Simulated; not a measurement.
**Electron–phonon scattering in NiGe (Pnma)**

Question: is the lattice of NiGe (Pnma) stable, and if so, what are its coupling constant and resistivity?

Main program and level: unnamed code; DFT PBE, scalar-relativistic, plane waves, PAW; PAW set soft_1.

**1. The starting structure**

Symmetry: Pnma, No. 62, orthorhombic system. Conventional cell: a = 5.381 Å, b = 3.428 Å, c = 5.811 Å, α = 90.00°, β = 90.00°, γ = 90.00°. Ni has 6 Ge at 2.33 to 2.49 Å nearest. Nearest to Ge lie 6 Ni at 2.33 to 2.49 Å. Farther neighbours are not listed.

As a file:

```cif
data_structure
_symmetry_space_group_name_H-M 'P 1'
_symmetry_Int_Tables_number 1
_cell_length_a 5.3810
_cell_length_b 3.4280
_cell_length_c 5.8110
_cell_angle_alpha 90.000
_cell_angle_beta 90.000
_cell_angle_gamma 90.000
_cell_volume 107.19
loop_
_atom_site_label
_atom_site_type_symbol
_atom_site_fract_x
_atom_site_fract_y
_atom_site_fract_z
_atom_site_occupancy
Ni1 Ni 0.99500 0.75000 0.19000 1
Ni2 Ni 0.00500 0.25000 0.81000 1
Ni3 Ni 0.50500 0.25000 0.69000 1
Ni4 Ni 0.49500 0.75000 0.31000 1
Ge5 Ge 0.81200 0.75000 0.58300 1
Ge6 Ge 0.18800 0.25000 0.41700 1
Ge7 Ge 0.68800 0.25000 0.08300 1
Ge8 Ge 0.31200 0.75000 0.91700 1
```

**2. Relaxing cell and atoms**

Lattice constant and positions set the bands and the force constants, so the cell is relaxed first.

Contents of input.yaml:

```yaml
crystal:
  lattice:
    - [5.381, 0.0, 0.0]
    - [0.0, 3.428, 0.0]
    - [0.0, 0.0, 5.811]
  atoms:
    - { symbol: Ni, position: [0.995, 0.75, 0.19] }
    - { symbol: Ni, position: [0.005, 0.25, 0.81] }
    - { symbol: Ni, position: [0.505, 0.25, 0.69] }
    - { symbol: Ni, position: [0.495, 0.75, 0.31] }
    - { symbol: Ge, position: [0.812, 0.75, 0.583] }
    - { symbol: Ge, position: [0.188, 0.25, 0.417] }
    - { symbol: Ge, position: [0.688, 0.25, 0.083] }
    - { symbol: Ge, position: [0.312, 0.75, 0.917] }
kpoints:
  mp_grid: { grid: [6, 8, 4] }
hamiltonian:
  xc: pbe
  pseudopotentials: { kind: paw, paw: { folder: soft_1 } }
scf:
  occupations: { method: gaussian, width: 0.1 }
output:
  forces: true
  stress: true
  eigenvalues: true
relax:
  adjacent_minimum: "off"
  f_tol: 0.005
  max_steps: 80
  cell: { stress_tol: 0.05 }
```

Launch:

```bash
dft run input.yaml --threads 16 --pin off --max-ram 92160MiB --backend cuda --events-out ev --progress --plain --runs-dir out --max-vram 78GiB
```

Numbers of over 12 decimals in the logs are rounded to 6 here.

The program printed:

```text
Engine: dft, aarch64-unknown-linux-gnu
Pseudopotentials: kind: paw
Pseudopotential: Ni, paw, valence charge 18, recommended cutoff 420 eV (normal), soft_1/Ni.paw
Pseudopotential: Ge, paw, valence charge 14, recommended cutoff 420 eV (normal), soft_1/Ge.paw
Functional definition: PBE
  parameter kappa = 0.804
  parameter beta = 0.066725
  exchange = pbe_x(kappa = kappa, mu = beta*pi^2/3)
  correlation = pbe_c(beta = beta)
[...]
Crystal: 8 atoms, lattice volume = 107.190 Å³
Basis set: ecut = 420 eV, 2113 PW (Γ), exchange–correlation on 72×48×80 points (8 copies of the dense FFT grid, shifted against one another)
Bands: 77, of which v1, the nominal top of the filled ones, is band 64 counted from 1 (63 counted from 0)
Symmetry: 8 space group operations
Space group: Pnma (ITA 62), of the structure as read, at distance tolerance 4.8e-5 Å
k-points: 60 of 192
Non-local potential: Ni, projectors of the file, l = 0: 3, l = 1: 2, l = 2: 3, l = 3: 1
Non-local potential: Ge, projectors of the file, l = 0: 2, l = 1: 2, l = 2: 3, l = 3: 1
PAW form: soft (Blöchl's): semilocal exchange-correlation on the pseudo side does not see the compensation charge
PAW one-centre angular grid: Ni, 590 points (default); XC on 64 Gauss nodes
PAW one-centre angular grid: Ge, 590 points (default); XC on 64 Gauss nodes
Initial density: superposition of atomic densities (chi_scale 0.1, normalization cell, long waves kept (reshape's long-wave potential 0.00 eV rms))
Initial wavefunctions: pseudopotential atomic-orbital guess
[...]
Functional: x = pbe(κ = 0.804, μ = 0.219515), c = pbe(β = 0.066725)
SCF iter   1: F=—  HF=-40545.704310 eV  |F-HF|=—  |Δ(HF+E_count)|=         —  Δρ=1.72e-1  dr2=2.86e1  ethr=3.10e-3  ⟨swp⟩=4.9  Hψ=14400  notcnv=0  defer=7
preconditioner: auto → Kerker (q_TF=auto, 2.810 Å⁻¹)  [metal: Δε(μ)=0.066 eV  Ē_g=16.497 eV  σ=0.100 eV  W_gap=0.34  n_scr=38 (ndim 8)  ℏωp=35.1 eV  f_vac=0.000  D(μ)=2.15/eV (n_scr^D=10)]
SCF iter   2: F=—  HF=-40542.364917 eV  |F-HF|=—  |Δ(HF+E_count)|=    3.34e0  Δρ=4.59e-2  dr2=3.95e0  ethr=3.10e-3  ⟨swp⟩=3.1  Hψ=8133  notcnv=0  defer=180
[...]
SCF iter  10: F=-40541.251489 eV  HF=-40541.251489 eV  |F-HF|=1.80e-8  |Δ(HF+E_count)|=   1.63e-7  Δρ=7.44e-6  dr2=5.14e-8  ethr=7.81e-11  ⟨swp⟩=9.9  Hψ=26577  notcnv=0
SCF 1 converged in 10 iterations: F = -40541.251489 eV  dr2 = 5.14e-8
  greatest PAW one-centre occupation: 1.001 electrons in one spin orbital (limit 2), on the Ni atom at site 3 (counted from 0), in its partial waves of l = 1
relax step   1: F+E_penalty+E_count = -40541.25148867 eV  Δ(F+E_penalty+E_count) = +0.000e0 eV  max|allowed force component| = 1.266e-1 eV/Å  Δτ_max = 0.0000 Å  P = +3.636 GPa  Ω = 107.190 Å³  (10 SCF iters, dr2 threshold 1.00e-7 eV, accepted)
[...]
Crystal: 8 atoms, lattice volume = 109.028 Å³
Basis set: ecut = 420 eV, 2155 PW (Γ), exchange–correlation on 72×48×80 points (8 copies of the dense FFT grid, shifted against one another)
[...]
iter 1 solved again at ethr=1.11e-6 eV; its pass at ethr=3.10e-3 eV (dr2=1.43e-3 eV) is discarded
SCF iter   1: F=—  HF=-40541.278628 eV  |F-HF|=—  |Δ(HF+E_count)|=         —  Δρ=1.72e-3  dr2=1.50e-3  ethr=1.11e-6  ⟨swp⟩=2.0  Hψ=23186  notcnv=0
preconditioner: auto → Kerker (q_TF=auto, 2.802 Å⁻¹)  [metal: Δε(μ)=0.007 eV  Ē_g=16.771 eV  σ=0.100 eV  W_gap=0.04  n_scr=38 (ndim 8)  ℏωp=34.8 eV  f_vac=0.000  D(μ)=3.02/eV (n_scr^D=20)]
SCF iter   2: F=—  HF=-40541.279630 eV  |F-HF|=—  |Δ(HF+E_count)|=   1.00e-3  Δρ=8.82e-4  dr2=6.24e-4  ethr=1.11e-6  ⟨swp⟩=1.0  Hψ=4620  notcnv=0
[...]
SCF iter   6: F=-40541.280339 eV  HF=-40541.280340 eV  |F-HF|=5.53e-7  |Δ(HF+E_count)|=   2.04e-7  Δρ=1.72e-5  dr2=2.97e-7  ethr=6.25e-10  ⟨swp⟩=7.1  Hψ=24785  notcnv=0
SCF 2 converged in 6 iterations: F = -40541.280339 eV  dr2 = 2.97e-7
relax step   2: F+E_penalty+E_count = -40541.28033911 eV  Δ(F+E_penalty+E_count) = -2.885e-2 eV  max|allowed force component| = 7.053e-2 eV/Å  Δτ_max = 0.0122 Å  P = +1.087 GPa  Ω = 109.028 Å³  energy of the carried Pulay correction = -9.919e-4 eV  (6 SCF iters, dr2 threshold 8.00e-7 eV, accepted)
[...]
Crystal: 8 atoms, lattice volume = 109.800 Å³
[...]
SCF 3 converged in 6 iterations: F = -40541.284279 eV  dr2 = 3.68e-8
relax step   3: F+E_penalty+E_count = -40541.28427904 eV  Δ(F+E_penalty+E_count) = -3.940e-3 eV  max|allowed force component| = 2.416e-2 eV/Å  Δτ_max = 0.0061 Å  P = +0.004 GPa  Ω = 109.800 Å³  energy of the carried Pulay correction = -1.404e-3 eV  (6 SCF iters, dr2 threshold 8.00e-7 eV, accepted)
[...]
relax step   4: F+E_penalty+E_count = -40541.28445497 eV  Δ(F+E_penalty+E_count) = -1.759e-4 eV  max|allowed force component| = 7.851e-3 eV/Å  Δτ_max = 0.0027 Å  P = -0.042 GPa  Ω = 109.822 Å³  energy of the carried Pulay correction = -1.415e-3 eV  (6 SCF iters, dr2 threshold 3.65e-8 eV, accepted)
[...]
relax step   5: F+E_penalty+E_count = -40541.28450957 eV  Δ(F+E_penalty+E_count) = -5.459e-5 eV  max|allowed force component| = 2.453e-3 eV/Å  Δτ_max = 0.0023 Å  P = +0.002 GPa  Ω = 109.793 Å³  energy of the carried Pulay correction = -1.400e-3 eV  (6 SCF iters, dr2 threshold 8.53e-9 eV, accepted)
[...]
SCF 6 converged in 7 iterations: F = -40541.285854 eV  dr2 = 1.68e-11
relax step   6: F+E_penalty+E_count = -40541.28585376 eV  Δ(F+E_penalty+E_count) = -1.344e-3 eV  max|allowed force component| = 2.521e-3 eV/Å  Δτ_max = 0.0000 Å  P = -0.000 GPa  Ω = 109.793 Å³  stress off target by 1.96e-2 GPa  SCF on the basis re-selected at this cell (its energy is not comparable with the rows above)  (7 SCF iters)
[...]
SCF converged after 7 iterations
[...]
atom   2  Ni     0.00252138     0.00000000     0.00180640
  atom   3  Ni     0.00252138     0.00000000    -0.00180640
  atom   4  Ni    -0.00252138     0.00000000     0.00180640
  atom   5  Ge    -0.00072277    -0.00000000    -0.00184437
  atom   6  Ge     0.00072277     0.00000000     0.00184437
  atom   7  Ge     0.00072277     0.00000000    -0.00184437
  atom   8  Ge    -0.00072277     0.00000000     0.00184437
  max |Σ_I F_I| component: 4.34e-19 eV/Å
--- Stress (GPa, compression-positive) ---
        0.002294       0.000000       0.000000
        0.000000       0.016859       0.000000
        0.000000       0.000000      -0.019584
  P = ⅓ Tr σ = -0.0001 GPa (-0.001 kbar)
--- Band table (eV; the first three rows and the last of 60) ---
  k-point 0: bands = ["-88.5425", "-88.5405", "-88.5404", "-88.5383", "-48.9871", "-48.9857", "-48.9717", "-48.9688", "-48.9606", "-48.9598", "-48.9456", "-48.9428", "-48.9361", "-48.9340", "-48.9334", "-48.9316", "-9.7476", "-9.7358", "-9.7289", "-9.7278", "-9.7078", "-9.6915", "-9.6897", "-9.6874", "-9.6815", "-9.6802", "-9.6737", "-9.6657", "-9.6634", "-9.6611", "-9.6564", "-9.6501", "-9.6495", "-9.6486", "-9.6457 [...]
  k-point 1: bands = ["-88.5424", "-88.5412", "-88.5396", "-88.5385", "-48.9868", "-48.9858", "-48.9713", "-48.9693", "-48.9606", "-48.9600", "-48.9452", "-48.9433", "-48.9356", "-48.9337", "-48.9336", "-48.9319", "-9.7458", "-9.7375", "-9.7283", "-9.7273", "-9.7067", "-9.6960", "-9.6875", "-9.6835", "-9.6821", "-9.6788", "-9.6746", "-9.6649", "-9.6638", "-9.6617", "-9.6543", "-9.6534", "-9.6532", "-9.6471", "-9.6458 [...]
  k-point 2: bands = ["-88.5419", "-88.5419", "-88.5389", "-88.5389", "-48.9862", "-48.9862", "-48.9703", "-48.9703", "-48.9603", "-48.9603", "-48.9444", "-48.9444", "-48.9346", "-48.9346", "-48.9327", "-48.9327", "-9.7416", "-9.7416", "-9.7273", "-9.7273", "-9.7024", "-9.7024", "-9.6844", "-9.6844", "-9.6764", "-9.6764", "-9.6742", "-9.6742", "-9.6588", "-9.6588", "-9.6584", "-9.6584", "-9.6489", "-9.6489", "-9.6462 [...]
  k-point 59: bands = [... 60 lower, 13.4326]
--- Relaxed structure (5 steps of the walk, 5 accepted, 1 SCFs on fresh bases) ---
  F+E_penalty+E_count = -40541.28585376 eV   max|allowed force component| = 2.521e-3 eV/Å   (the final SCF, on the basis selected at the relaxed cell)
  cell:  # Å, volume = 109.7926 Å³
    - [5.426814, 0.0, 0.0]
    - [0.0, 3.461466, 0.0]
    - [0.0, 0.0, 5.844779]
  atoms:
    - { symbol: Ni, position: [0.994388, 0.750000, 0.189785] }
    - { symbol: Ni, position: [0.00561245, 0.25, 0.810215] }
    - { symbol: Ni, position: [0.505612, 0.25, 0.689785] }
    - { symbol: Ni, position: [0.494388, 0.750000, 0.310215] }
    - { symbol: Ge, position: [0.810382, 0.750000, 0.586244] }
    - { symbol: Ge, position: [0.189618, 0.25, 0.413756] }
    - { symbol: Ge, position: [0.689618, 0.25, 0.086244] }
    - { symbol: Ge, position: [0.310382, 0.750000, 0.913756] }
```

It took 6 s on 1 × NVIDIA GB200 with 16 threads of Arm Neoverse V2, shared host; peak memory 1.2 GiB; 16 s of CPU time.

This run has no spin polarisation, although Ni can carry a moment.

Step by step:

```csv
step,energy less that of the first step (eV),largest force component (eV/Å),pressure (GPa),volume (Å³)
1,0.0000,0.1266,3.64,107.19
2,-0.0288,0.0705,1.09,109.03
3,-0.0328,0.0242,0.00,109.80
4,-0.0330,0.0079,-0.04,109.82
5,-0.0330,0.0025,0.00,109.79
6,-0.0344,0.0025,0.00,109.79
```

The log counts 1 steps on a newly chosen plane-wave basis, not all of them marked here; energy and pressure can jump at such steps.

Forces are held to the 8 operations that the run works with; a distortion that breaks them can't arise in this run.

```csv
"conventional cell, symmetrised",before,after,change
a (Å),5.381,5.427,+0.9 %
b (Å),3.428,3.461,+1.0 %
c (Å),5.811,5.845,+0.6 %
volume (Å³/atom),13.40,13.72,+2.4 %
```

The atoms that moved most (Å, as changes of fractional coordinates times the final cell):

```csv
atom,dx,dy,dz,length
Ge5,-0.009,0.000,0.019,0.021
Ge6,0.009,0.000,-0.019,0.021
Ge7,0.009,0.000,0.019,0.021
Ge8,-0.009,0.000,-0.019,0.021
```

This step gave:

```
pressure          : -1.44e-4 GPa
volume per atom   : 13.72 Å³/atom
metallic on mesh  : yes
gap on the k-mesh : 0 eV
```

The largest force is now 0.0025 eV/Å and the largest stress component 0.020 GPa.

**3. Tight relaxation**

Phonons are second derivatives about the minimum, so the remaining forces must be small: the thresholds are tightened.

Contents of input.yaml:

```yaml
crystal:
  lattice:
    - [5.4268140323, 0.0, 0.0]
    - [0.0, 3.461465749, 0.0]
    - [0.0, 0.0, 5.8447791864]
  atoms:
    - { symbol: Ni, position: [0.9943875489, 0.75, 0.1897846393] }
    - { symbol: Ni, position: [0.0056124511, 0.25, 0.8102153607] }
    - { symbol: Ni, position: [0.5056124511, 0.25, 0.6897846393] }
    - { symbol: Ni, position: [0.4943875489, 0.75, 0.3102153607] }
    - { symbol: Ge, position: [0.8103820812, 0.75, 0.5862443571] }
    - { symbol: Ge, position: [0.1896179188, 0.25, 0.4137556429] }
    - { symbol: Ge, position: [0.6896179188, 0.25, 0.0862443571] }
    - { symbol: Ge, position: [0.3103820812, 0.75, 0.9137556429] }
kpoints:
  mp_grid: { grid: [6, 8, 5] }
hamiltonian:
  xc: pbe
  pseudopotentials: { kind: paw, paw: { folder: soft_1 } }
scf:
  occupations: { method: methfessel_paxton, width: 0.2 }
output:
  forces: true
  stress: true
  eigenvalues: true
relax:
  adjacent_minimum: "off"
  f_tol: 0.001
  max_steps: 60
  cell: { stress_tol: 0.01 }
```

The program printed:

```text
[the first part of the log is left out]
  atom   2  Ni    -0.00003305     0.00000000    -0.00000459
  atom   3  Ni    -0.00003305     0.00000000     0.00000459
  atom   4  Ni     0.00003305     0.00000000    -0.00000459
  atom   5  Ge    -0.00011540     0.00000000    -0.00013055
  atom   6  Ge     0.00011540     0.00000000     0.00013055
  atom   7  Ge     0.00011540     0.00000000    -0.00013055
  atom   8  Ge    -0.00011540     0.00000000     0.00013055
  max |Σ_I F_I| component: 1.73e-18 eV/Å
--- Stress (GPa, compression-positive) ---
[...]
cell:  # Å, volume = 109.7853 Å³
    - [5.405537, 0.0, 0.0]
    - [0.0, 3.489074, 0.0]
    - [0.0, 0.0, 5.820970]
  atoms:
    - { symbol: Ni, position: [0.994205, 0.75, 0.189926] }
    - { symbol: Ni, position: [0.00579469, 0.25, 0.810074] }
    - { symbol: Ni, position: [0.505795, 0.25, 0.689926] }
    - { symbol: Ni, position: [0.494205, 0.75, 0.310074] }
    - { symbol: Ge, position: [0.809782, 0.75, 0.588351] }
    - { symbol: Ge, position: [0.190218, 0.25, 0.411649] }
    - { symbol: Ge, position: [0.690218, 0.25, 0.088351] }
    - { symbol: Ge, position: [0.309782, 0.75, 0.911649] }
[key lines of the parts left out:]
P = ⅓ Tr σ = -0.0008 GPa (-0.008 kbar)
```

Elapsed: 7.5 s, on 1 × NVIDIA GB200 with 16 threads; peak memory 1.2 GiB; 20 s of CPU time.

Relaxation path:

```csv
step,energy less that of the first step (eV),largest force component (eV/Å),pressure (GPa),volume (Å³)
1,0.0000,0.0325,-0.02,109.79
2,-0.0012,0.0114,-0.04,109.81
3,-0.0018,0.0087,-0.01,109.77
4,-0.0019,0.0035,-0.01,109.78
5,-0.0019,0.0052,0.01,109.77
6,-0.0019,0.0006,0.00,109.78
7,-0.0019,0.0001,0.00,109.79
8,-0.0019,0.0001,0.00,109.79
```

The log counts 1 steps on a newly chosen plane-wave basis, not all of them marked here; energy and pressure can jump at such steps. Relaxation step 5 was tried and not accepted.

```csv
"conventional cell, symmetrised",before,after,change
a (Å),5.427,5.406,-0.4 %
b (Å),3.461,3.489,+0.8 %
c (Å),5.845,5.821,-0.4 %
volume (Å³/atom),13.72,13.72,-0.0 %
```

The atoms that moved most (Å, as changes of fractional coordinates times the final cell):

```csv
atom,dx,dy,dz,length
Ge8,-0.003,0.000,-0.012,0.013
Ge7,0.003,0.000,0.012,0.013
Ge5,-0.003,0.000,0.012,0.013
Ge6,0.003,0.000,-0.012,0.013
```

The relaxed structure:

```cif
data_structure
_symmetry_space_group_name_H-M 'P 1'
_symmetry_Int_Tables_number 1
_cell_length_a 5.4055
_cell_length_b 3.4891
_cell_length_c 5.8210
_cell_angle_alpha 90.000
_cell_angle_beta 90.000
_cell_angle_gamma 90.000
_cell_volume 109.79
loop_
_atom_site_label
_atom_site_type_symbol
_atom_site_fract_x
_atom_site_fract_y
_atom_site_fract_z
_atom_site_occupancy
Ni1 Ni 0.99421 0.75000 0.18993 1
Ni2 Ni 0.00579 0.25000 0.81007 1
Ni3 Ni 0.50579 0.25000 0.68993 1
Ni4 Ni 0.49421 0.75000 0.31007 1
Ge5 Ge 0.80978 0.75000 0.58835 1
Ge6 Ge 0.19022 0.25000 0.41165 1
Ge7 Ge 0.69022 0.25000 0.08835 1
Ge8 Ge 0.30978 0.75000 0.91165 1
```

Numbers from this step:

```
pressure : -8.26e-4 GPa
```

The largest force is now 1.3e-4 eV/Å and the largest stress component 0.0013 GPa, small enough for phonons.

(Continued in part 2 of 2.)

[Logs are printed without paths, hosts, clocks, repeated set-up lines and the standing remarks that a program may print on its own settings, such as how far it seeks lower states.]

[Hosts, paths, dates, database ids (printed as entryN), source tags and the programs' standing remarks are cut or masked in the printed files.]
